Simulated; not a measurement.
# The puckered GeSe bilayer (AB) under a gate, part 3 of 3

Aim: charge, voltage and capacitance of the puckered GeSe bilayer (AB) in a field-effect set-up.

Plane-wave DFT, PBE-D3(BJ), built-in PAW (the session's first sound run).

So far. Step 8 (Gated layer, added electrons -1×10¹³ per cm², start …): Against the uncharged case this takes -1.28 V.

### Step 9. Gated layer, added electrons -3×10¹³ per cm², start atoms

input.yaml reads:

```yaml
crystal:
  lattice:
    - [4.3158741564, 0.0, 0.0]
    - [0.0, 3.9295510245, 0.0]
    - [0.0, 0.0, 46.2712786446]
  atoms:
    - { symbol: Ge, position: [0.0459451739, 0.0, 0.4127830602] }
    - { symbol: Se, position: [0.4524343135, 0.5, 0.4131501249] }
    - { symbol: Se, position: [0.9536181753, 0.0, 0.4668939083] }
    - { symbol: Ge, position: [0.5480023373, 0.5, 0.467751519] }
    - { symbol: Ge, position: [0.0480023373, 0.5, 0.532248481] }
    - { symbol: Se, position: [0.4536181753, 0.0, 0.5331060917] }
    - { symbol: Se, position: [0.9524343135, 0.5, 0.5868498751] }
    - { symbol: Ge, position: [0.5459451739, 0.0, 0.5872169398] }
  periodic: [true, true, false]
  symmetry: { detect: true }
total_charge: 0.050878
kpoints:
  mp_grid: { grid: [34, 36, 1] }
hamiltonian:
  xc: pbe
  dispersion: d3bj
scf:
  occupations: { method: fermi_dirac, width: 0.02585 }
  convergence: { dr2_threshold: 1.0e-10 }
output:
  forces: true
  eigenvalues: true
  write_potential: true
  write_density: true
  volumetric_format: npy
external_charges:
  - { charge: 0, barrier: 10, axis: 3, height: 30.671, sigma: 0.25 }
  - { charge: -0.050878, axis: 3, height: 32.171, sigma: 0.5 }
```

Launch:

```console
$ dft run input.yaml --threads 8 --pin off --max-ram 16384MiB --backend cpu --events-out ev --progress --plain --runs-dir out
```

Numbers of over 12 decimals in the logs are rounded to 6 here.

Log:

```text
[...]
Crystal: 8 atoms, lattice volume = 784.735 Å³
Basis set: ecut = 420 eV, 15341 PW (Γ), exchange–correlation on 60×54×640 points (8 copies of the dense FFT grid, shifted against one another)
Bands: 72, of which v1, the nominal top of the filled ones, is band 60 counted from 1 (59 counted from 0)
Symmetry: 2 space group operations
k-points: 342 of 1224 (time reversal used)
[...]
--- Band table (eV; the first three rows and the last of 342) ---
  k-point 0: bands = [... 56 lower, -7.3926, -7.2384, -6.2251, -6.1019, -4.3416, -3.0233, -2.8457, -2.8299, ... 8 higher]
  k-point 1: bands = [... 56 lower, -7.3891, -7.2221, -6.2239, -6.1020, -4.3412, -3.0044, -2.8353, -2.8058, ... 8 higher]
  k-point 2: bands = [... 56 lower, -7.3466, -7.1842, -6.2212, -6.1029, -4.3401, -2.9590, -2.8008, -2.7322, ... 8 higher]
  k-point 341: bands = [... 56 lower, -7.3568, -7.3475, -7.2817, -7.2650, -2.6536, -2.5835, -2.5012, -2.3724, ... 8 higher]
[key lines of the parts left out:]
SCF converged after 14 iterations
Free energy (F): -39059.976242 eV
Fermi energy:    -5.688393 eV
```

The job ended after 5.7 min (8 threads of Intel Xeon at 2.60GHz (Ice Lake), shared host; peak memory 11 GiB; 45 min of CPU time).

Against the uncharged case this takes -2.73 V.

### Step 10. Gated layer, added electrons -6×10¹³ per cm²

input.yaml, the sections that differ from step 9:

```yaml
total_charge: 0.101757
kpoints:
  mp_grid: { grid: [34, 36, 1] }
  band_path:
    path:
      - [0, 0, 0]
      - [0.5, 0, 0]
      - [0.5, 0.5, 0]
      - [0, 0, 0]
      - [0, 0.5, 0]
      - [0.5, 0.5, 0]
    npoints: 16
output:
  forces: true
  eigenvalues: true
  dos: { projected: true, e_range: [-3, 3], de: 0.01 }
  write_potential: true
  write_density: true
  volumetric_format: npy
  elf: true
external_charges:
  - { charge: 0, barrier: 10, axis: 3, height: 30.671, sigma: 0.25 }
  - { charge: -0.101757, axis: 3, height: 32.171, sigma: 0.5 }
# crystal, hamiltonian, scf: as in step 9
```

Log:

```text
[...]
Crystal: 8 atoms, lattice volume = 784.735 Å³
Basis set: ecut = 420 eV, 15341 PW (Γ), exchange–correlation on 60×54×640 points (8 copies of the dense FFT grid, shifted against one another)
Bands: 72, of which v1, the nominal top of the filled ones, is band 60 counted from 1 (59 counted from 0)
Symmetry: 2 space group operations
k-points: 342 of 1224 (time reversal used)
[...]
--- Band table (eV; the first three rows and the last of 342) ---
  k-point 0: bands = [... 56 lower, -8.4027, -8.2710, -7.2803, -7.1067, -5.3536, -4.0572, -3.8645, -3.8484, ... 8 higher]
  k-point 1: bands = [... 56 lower, -8.4107, -8.2519, -7.2792, -7.1068, -5.3532, -4.0344, -3.8488, -3.8342, ... 8 higher]
  k-point 2: bands = [... 56 lower, -8.3918, -8.2099, -7.2764, -7.1079, -5.3518, -3.9747, -3.8280, -3.7637, ... 8 higher]
  k-point 341: bands = [... 56 lower, -8.4189, -8.4104, -8.2804, -8.2585, -3.7094, -3.5825, -3.5628, -3.3271, ... 8 higher]
[key lines of the parts left out:]
SCF converged after 13 iterations
Free energy (F): -39059.590374 eV
Fermi energy:    -6.793913 eV
```

Wall time 5.9 min (8 threads); peak memory 11 GiB; 47 min of CPU time.

The density of states has structure finer than the step of the table below, so its rows give means over 0.2 eV, whole bins alone (the curve runs from -3 to 1.99 eV). Peaks (eV: height): -2.25: 7.16, -1.90: 10.2, -1.50: 7.72, -0.92: 6.93, -0.53: 9.15, -0.41: 6.06, 1.62: 8.29.

The density of states by energy, zero at the Fermi level; means over each step:

```
energy (eV)  density of states (states/eV a cell)
       -2.8                                  5.15
       -2.6                                  5.09
       -2.4                                  6.02
       -2.2                                  5.86
       -2.0                                  6.53
       -1.8                                  7.49
       -1.6                                  5.22
       -1.4                                  5.06
       -1.2                                  3.90
       -1.0                                  5.92
       -0.8                                  5.47
       -0.6                                  7.10
       -0.4                                  5.23
       -0.2                                  2.00
        0.0                                 0.821
        0.2                                 0.159
        0.4                                     0
        0.6                                     0
        0.8                                     0
        1.0                                     0
        1.2                                0.0635
        1.4                                  2.29
        1.6                                  5.86
        1.8                                  5.22
```

Against the uncharged case this takes -4.90 V.

### Step 11. Gated layer, added electrons -10×10¹³ per cm²

Changes to input.yaml since step 10:

```diff
@@ -16,3 +16,3 @@
   symmetry: { detect: true }
-total_charge: 0.101757
+total_charge: 0.169594
 kpoints:
@@ -44,2 +44,2 @@
   - { charge: 0, barrier: 10, axis: 3, height: 30.671, sigma: 0.25 }
-  - { charge: -0.101757, axis: 3, height: 32.171, sigma: 0.5 }
+  - { charge: -0.169594, axis: 3, height: 32.171, sigma: 0.5 }
```

Log:

```text
[...]
Crystal: 8 atoms, lattice volume = 784.735 Å³
Basis set: ecut = 420 eV, 15341 PW (Γ), exchange–correlation on 60×54×640 points (8 copies of the dense FFT grid, shifted against one another)
Bands: 72, of which v1, the nominal top of the filled ones, is band 60 counted from 1 (59 counted from 0)
Symmetry: 2 space group operations
k-points: 342 of 1224 (time reversal used)
[...]
--- Band table (eV; the first three rows and the last of 342) ---
  k-point 0: bands = [... 56 lower, -9.7727, -9.6616, -8.7010, -8.4635, -6.7260, -5.4640, -5.2521, -5.2017, ... 8 higher]
  k-point 1: bands = [... 56 lower, -9.7889, -9.6389, -8.6997, -8.4637, -6.7255, -5.4388, -5.2275, -5.1997, ... 8 higher]
  k-point 2: bands = [... 56 lower, -9.7966, -9.5922, -8.6967, -8.4650, -6.7239, -5.3682, -5.1942, -5.1559, ... 8 higher]
  k-point 341: bands = [... 56 lower, -9.8430, -9.8355, -9.6345, -9.6066, -5.1274, -4.9864, -4.9371, -4.6281, ... 8 higher]
[key lines of the parts left out:]
SCF converged after 14 iterations
Free energy (F): -39058.916553 eV
Fermi energy:    -8.256781 eV
```

It took 6.5 min on 8 threads; peak memory 11 GiB.

The density of states has structure finer than the step of the table below, so its rows give means over 0.1 eV, whole bins alone (the curve runs from -3 to 1.99 eV). Peaks (eV: height): -2.19: 7.61, -1.86: 9.75, -1.75: 8.26, -1.42: 7.84, -0.86: 7.13, -0.47: 8.92, 1.68: 7.86.

Table of density of states by energy, zero at the Fermi level; means over each step:

| energy (eV) | density of states (states/eV a cell) |
| --- | --- |
| -2.9 | 5.70 |
| -2.8 | 5.29 |
| -2.7 | 5.10 |
| -2.6 | 5.08 |
| -2.5 | 5.07 |
| -2.4 | 5.75 |
| -2.3 | 6.30 |
| -2.2 | 6.57 |
| -2.1 | 5.39 |
| -2.0 | 5.06 |
| -1.9 | 7.56 |
| -1.8 | 7.78 |
| -1.7 | 7.18 |
| -1.6 | 5.46 |
| -1.5 | 4.50 |
| -1.4 | 5.43 |
| -1.3 | 5.25 |
| -1.2 | 4.05 |
| -1.1 | 4.04 |
| -1.0 | 5.69 |
| -0.9 | 6.00 |
| -0.8 | 5.73 |
| -0.7 | 5.20 |
| -0.6 | 5.90 |
| -0.5 | 7.74 |
| -0.4 | 5.05 |
| -0.3 | 5.11 |
| -0.2 | 3.57 |
| -0.1 | 1.59 |
| 0.0 | 1.04 |
| 0.1 | 0.626 |
| 0.2 | 0.439 |
| 0.3 | 0.00597 |
| 0.4 | 0 |
| 0.5 | 0 |
| 0.6 | 0 |
| 0.7 | 0 |
| 0.8 | 0 |
| 0.9 | 0 |
| 1.0 | 0 |
| 1.1 | 0 |
| 1.2 | 0 |
| 1.3 | 0.165 |
| 1.4 | 0.914 |
| 1.5 | 2.50 |
| 1.6 | 5.16 |
| 1.7 | 6.64 |
| 1.8 | 5.45 |
| 1.9 | 5.38 |

Against the uncharged case this takes -7.79 V.

### Step 12. The series together

This step: plane-wave DFT, PBE-D3(BJ), built-in PAW; charging by gates.

The potential behind each gate is read from every run and counted from the uncharged case.

Voltage on the gate against the layer's Fermi level, from the uncharged case. Gate voltage against added electrons:

| added electrons (10¹³ per cm²) | gate voltage (V) |
| --- | --- |
| -10.00 | -7.79 |
| -6.00 | -4.90 |
| -3.00 | -2.73 |
| -1.00 | -1.28 |
| 0.00 | 0 |
| 1.00 | 1.27 |
| 3.00 | 2.64 |
| 6.00 | 4.58 |
| 10.00 | 6.97 |

Charge step over voltage step between neighbouring densities. The total capacitance by added electrons:

```
added electrons (10¹³ per cm²)  total capacitance (µF/cm²)
                         -8.00                        2.22
                         -4.50                        2.22
                         -2.00                        2.21
                         -0.50                        1.25
                          0.50                        1.27
                          2.00                        2.34
                          4.50                        2.48
                          8.00                        2.68
```

Work function of the face away from the gate. Work function of the far face against added electrons:

| added electrons (1e13 /cm²) | work function of the far face (eV) |
| --- | --- |
| -10.00 | 4.73 |
| -6.00 | 4.69 |
| -3.00 | 4.65 |
| -1.00 | 4.61 |
| 0.00 | 4.04 |
| 1.00 | 3.48 |
| 3.00 | 3.50 |
| 6.00 | 3.58 |
| 10.00 | 3.71 |

By hand: 10¹³ electrons per cm² are 0.001 e/Å², which by Gauss's law end a field of 0.181 V/Å. At 10×10¹³ holes per cm² the field towards a gate is 1.810 V/Å, which over the 5 Å from the outer atoms would drop 9.05 V; the run needs 7.79 V.

### Step 13. Varying the input: hamiltonian.xc = "pbesol"

This step: plane-wave DFT, PBE-D3(BJ), built-in PAW, but for the change named below.

A run with a changed input: it repeats the earlier run at 1 × 10¹³ added electrons per cm² with hamiltonian.xc from pbe to pbesol.

input.yaml, the sections that differ from step 11:

```yaml
total_charge: -0.016959
kpoints:
  mp_grid: { grid: [34, 36, 1] }
hamiltonian:
  xc: pbesol
  dispersion: d3bj
output:
  forces: true
  eigenvalues: true
  write_potential: true
  write_density: true
  volumetric_format: npy
external_charges:
  - { charge: 0, barrier: 10, axis: 3, height: 30.671, sigma: 0.25 }
  - { charge: 0.016959, axis: 3, height: 32.171, sigma: 0.5 }
# crystal, scf: as in step 11
```

Log:

```text
[...]
Crystal: 8 atoms, lattice volume = 784.735 Å³
Basis set: ecut = 420 eV, 15341 PW (Γ), exchange–correlation on 60×54×640 points (8 copies of the dense FFT grid, shifted against one another)
Bands: 73, of which v1, the nominal top of the filled ones, is band 60 counted from 1 (59 counted from 0)
Symmetry: 2 space group operations
k-points: 342 of 1224 (time reversal used)
[...]
SCF iter  13: F=-38714.307707 eV  HF=-38714.307707 eV  |F-HF|=1.40e-9  |Δ(HF+E_count)|=  9.46e-10  Δρ=5.31e-8  dr2=2.10e-11  ethr=1.00e-12  ⟨swp⟩=23.9  Hψ=193162  notcnv=0
[...]
SCF 1 converged in 13 iterations: F = -38714.307707 eV  dr2 = 2.10e-11
[...]
SCF converged after 13 iterations
Free energy (F): -38714.307707 eV
[...]
Internal energy: -38714.306429 eV  (E = F + TS)
E sigma→0 (E₀):  -38714.307068 eV
Entropy (-TS):   -0.001278 eV (-0.160 meV/atom)
Fermi energy:    -3.218566 eV
[...]
--- Forces (eV/Å), atoms and charges each counted from 1 ---
  atom   1  Ge     0.04484847     0.00000000     0.19344949
  atom   2  Se    -0.04232817     0.00000000     0.16888676
  atom   3  Se    -0.03536862     0.00000000    -0.04125473
  atom   4  Ge     0.03266843     0.00000000    -0.06727328
  atom   5  Ge     0.03145058     0.00000000     0.03809645
  atom   6  Se    -0.02628869     0.00000000     0.07209878
  atom   7  Se    -0.04420434     0.00000000    -0.14884838
  atom   8  Ge     0.03922201     0.00000000    -0.22801873
  external charge   1     0.00000000     0.00000000     0.01439740
  external charge   2     0.00000000     0.00000000    -0.00153366
  max |Σ_I F_I| component, the external charges' with the atoms': 3.34e-7 eV/Å
--- Band table (eV; the first three rows and the last of 342) ---
  k-point 0: bands = [... 56 lower, -6.1198, -5.9332, -4.9190, -4.8249, -3.1126, -1.7895, -1.6257, -1.6060, ... 9 higher]
  k-point 1: bands = [... 56 lower, -6.1024, -5.9207, -4.9177, -4.8247, -3.1124, -1.7701, -1.6071, -1.5882, ... 9 higher]
  k-point 2: bands = [... 56 lower, -6.0502, -5.8895, -4.9147, -4.8248, -3.1117, -1.7247, -1.5635, -1.5161, ... 9 higher]
  k-point 341: bands = [... 56 lower, -6.0497, -6.0402, -6.0160, -6.0043, -1.3905, -1.3645, -1.2376, -1.1943, ... 9 higher]
```

Elapsed: 5.3 min, on 8 threads; peak memory 11 GiB.

This step gave:

```
energy at zero smearing                                                             : -38714.3071 eV
potential beyond the upper barrier and gate, less the barrier, from the Fermi level : 2.847 eV
```

Force by atom:

```
atom  x (eV/Å)  y (eV/Å)  z (eV/Å)   size
 Ge1     0.045     0.000     0.193  0.199
 Se2    -0.042     0.000     0.169  0.174
 Se3    -0.035     0.000    -0.041  0.054
 Ge4     0.033     0.000    -0.067  0.075
 Ge5     0.031     0.000     0.038  0.049
 Se6    -0.026     0.000     0.072  0.077
 Se7    -0.044     0.000    -0.149  0.155
 Ge8     0.039     0.000    -0.228  0.231
```

```csv
quantity,this run,earlier run,difference
"potential beyond the upper barrier and gate, less the barrier, from the Fermi level (eV)",2.847,2.732,0.12
```

It moves by +0.115 eV.

### Step 14. A changed input

This step: plane-wave DFT, PBE-D3(BJ), built-in PAW.

Another changed input: it repeats the earlier run at 1 × 10¹³ added electrons per cm² with kpoints.mp_grid.grid from [34, 36, 1] to [27, 29, 1] and scf.convergence.dr2_threshold from 1e-10 to 1e-05.

Changes to input.yaml since step 13:

```diff
@@ -18,5 +18,5 @@
 kpoints:
-  mp_grid: { grid: [34, 36, 1] }
+  mp_grid: { grid: [27, 29, 1] }
 hamiltonian:
-  xc: pbesol
+  xc: pbe
   dispersion: d3bj
@@ -24,3 +24,3 @@
   occupations: { method: fermi_dirac, width: 0.02585 }
-  convergence: { dr2_threshold: 1.0e-10 }
+  convergence: { dr2_threshold: 1.0e-05 }
 output:
```

Log:

```text
Warning: scf.convergence.dr2_threshold = 1e-5 eV is looser than this run's default, which is 1e-7 eV or tighter. The error in the forces grows as the threshold's square root, so leave the key out unless less accurate forces are enough
[...]
Crystal: 8 atoms, lattice volume = 784.735 Å³
Basis set: ecut = 420 eV, 15341 PW (Γ), exchange–correlation on 60×54×640 points (8 copies of the dense FFT grid, shifted against one another)
Bands: 73, of which v1, the nominal top of the filled ones, is band 60 counted from 1 (59 counted from 0)
Symmetry: 2 space group operations
k-points: 210 of 783 (time reversal used)
[...]
SCF iter   9: F=-39060.312180 eV  HF=-39060.312179 eV  |F-HF|=2.57e-7  |Δ(HF+E_count)|=   3.48e-7  Δρ=5.26e-6  dr2=2.01e-7  ethr=1.91e-9  ⟨swp⟩=16.0  Hψ=135256  notcnv=0
[...]
SCF 1 converged in 9 iterations: F = -39060.312180 eV  dr2 = 2.01e-7
[...]
SCF converged after 9 iterations
[...]
Free energy (F): -39060.312180 eV
[...]
Internal energy: -39060.310807 eV  (E = F + TS)
E sigma→0 (E₀):  -39060.311493 eV
Entropy (-TS):   -0.001373 eV (-0.172 meV/atom)
Fermi energy:    -3.106157 eV
[...]
--- Forces (eV/Å), atoms and charges each counted from 1 ---
  atom   1  Ge    -0.00471457     0.00000000    -0.00567061
  atom   2  Se     0.00611459     0.00000000     0.00732822
  atom   3  Se     0.00475835     0.00000000     0.00521329
  atom   4  Ge    -0.00640100     0.00000000    -0.00376783
  atom   5  Ge    -0.00663800     0.00000000    -0.02691504
  atom   6  Se     0.01321537     0.00000000     0.02689878
  atom   7  Se     0.00312575     0.00000000     0.01352444
  atom   8  Ge    -0.00943753     0.00000000    -0.03044767
  external charge   1     0.00000000     0.00000000     0.01537117
  external charge   2     0.00000000     0.00000000    -0.00153361
  max |Σ_I F_I| component, the external charges' with the atoms': 2.30e-5 eV/Å
--- Band table (eV; the first three rows and the last of 210) ---
  k-point 0: bands = [... 56 lower, -6.0503, -5.8771, -4.8629, -4.7657, -3.0281, -1.6970, -1.5143, -1.4726, ... 9 higher]
  k-point 1: bands = [... 56 lower, -6.0243, -5.8561, -4.8612, -4.7657, -3.0276, -1.6778, -1.4888, -1.4341, ... 9 higher]
  k-point 2: bands = [... 56 lower, -5.9499, -5.8083, -4.8578, -4.7674, -3.0260, -1.6401, -1.4063, -1.3212, ... 9 higher]
  k-point 209: bands = [... 56 lower, -6.0336, -5.9773, -5.9371, -5.9093, -1.3339, -1.2285, -1.1302, -1.0887, ... 9 higher]
```

It took 3.5 min on 8 threads; peak memory 7.5 GiB; 28 min of CPU time.

```csv
quantity,this run,earlier run,difference
"potential beyond the upper barrier and gate, less the barrier, from the Fermi level (eV)",2.732,2.732,0
```

Nothing in the table moves by 0.01 in its unit. The run took 9 SCF cycles against 13.

The change did no harm here.

### Step 15. Outcome

* gap with uncharged gates: 1.15 eV
* gate voltage at 10×10¹³ holes per cm²: -7.79 V
* gate voltage at 10×10¹³ electrons per cm²: +6.97 V
* total capacitance near 8×10¹³ holes per cm²: 2.22 µF/cm²

In words: Putting 10×10¹³ holes per cm² on the layer takes -7.79 V on the gate; how far the Fermi level moves against the bands is taken for single layers without spin and with an even electron count alone. Between the first holes and the first electrons the voltage runs over 2.55 V: the drop across the plates for that charge, plus the way of the Fermi level through the region of the 1.15 eV gap. The zero of the voltage lies where the smearing puts the uncharged Fermi level. Plates 5 Å apart would give 1.77 µF/cm² in vacuum; the computed total runs from 1.3 to 2.68 µF/cm². A value over that of the plates means that the screening charge has its centre outside the outer atoms; a low density of states works the other way. Few carriers sample few k-points, so the slopes at the lowest densities depend on the mesh and on the temperature. The gates are charged sheets behind model barriers, not atoms. Spin-orbit coupling is left out.

[Logs are printed without paths, hosts, clocks, repeated set-up lines and the standing remarks that a program may print on its own settings, such as how far it seeks lower states.]

[Hosts, paths, dates, database ids (printed as entryN), source tags and the programs' standing remarks are cut or masked in the printed files.]

[Maps of the electrostatic potential energy from the program leave out the sawtooth potential of an applied field or a dipole correction, so their vacuum need not be flat; planar profiles and work functions include it.]

[The density of states shown here was stored with 400 of the rows of the run's finer table, so its peaks can read low, often by over a quarter, or be missed, and its means over a window can be off by a tenth or more.]
